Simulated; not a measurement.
Consider SnCl2 (model cell, started as CdI2 type), space group P-3m1.

Symmetry: P-3m1, No. 164, trigonal system. Conventional cell: a = 4.204 Å, b = 4.204 Å, c = 6.187 Å, α = 90.00°, β = 90.00°, γ = 120.00°. Nearest to Sn lie 6 Cl at 2.85 Å. Nearest to Cl lie 3 Sn at 2.85 Å. Farther neighbours and most contacts between anions are not listed.

```
Sn Cl
1.0
     4.20447    0.00000    0.00000
    -2.10224    3.64118    0.00000
     0.00000    0.00000    6.18660
Sn Cl
1 2
Direct
  0.00000 0.00000 0.00000
  0.33333 0.66667 0.24031
  0.66667 0.33333 0.75969
```

Method: DFT PBEsol, scalar-relativistic, plane waves, PAW. Settings: cutoff 420 eV, 9×9×4 k-mesh, fixed occupations. Spin-orbit coupling is left out, which can matter for the heavy elements here. The starting cell was built on a prototype and not taken from a measurement, so the phase need not exist.

Predict the high-frequency dielectric tensor.

With one main axis (trigonal system), two principal values must be equal and the third, along that axis, is free. The principal values of the high-frequency dielectric tensor are 2.98, 4.70 and 4.70.

High-frequency dielectric tensor:

```
4.70 0.00 0.00
0.00 4.70 0.00
0.00 0.00 2.98
```

The run (DFPT phonons and Raman tensors, PBEsol, SnCl2, 3 atoms, k-mesh 9×9×4, cutoff 420 eV) took 4.9 min on 4 threads of Arm Neoverse V2, shared host.

[Logs are printed without paths, hosts, clocks, repeated set-up lines and the standing remarks that a program may print on its own settings, such as how far it seeks lower states.]

[Hosts, paths, dates, database ids (printed as entryN), source tags and the programs' standing remarks are cut or masked in the printed files.]
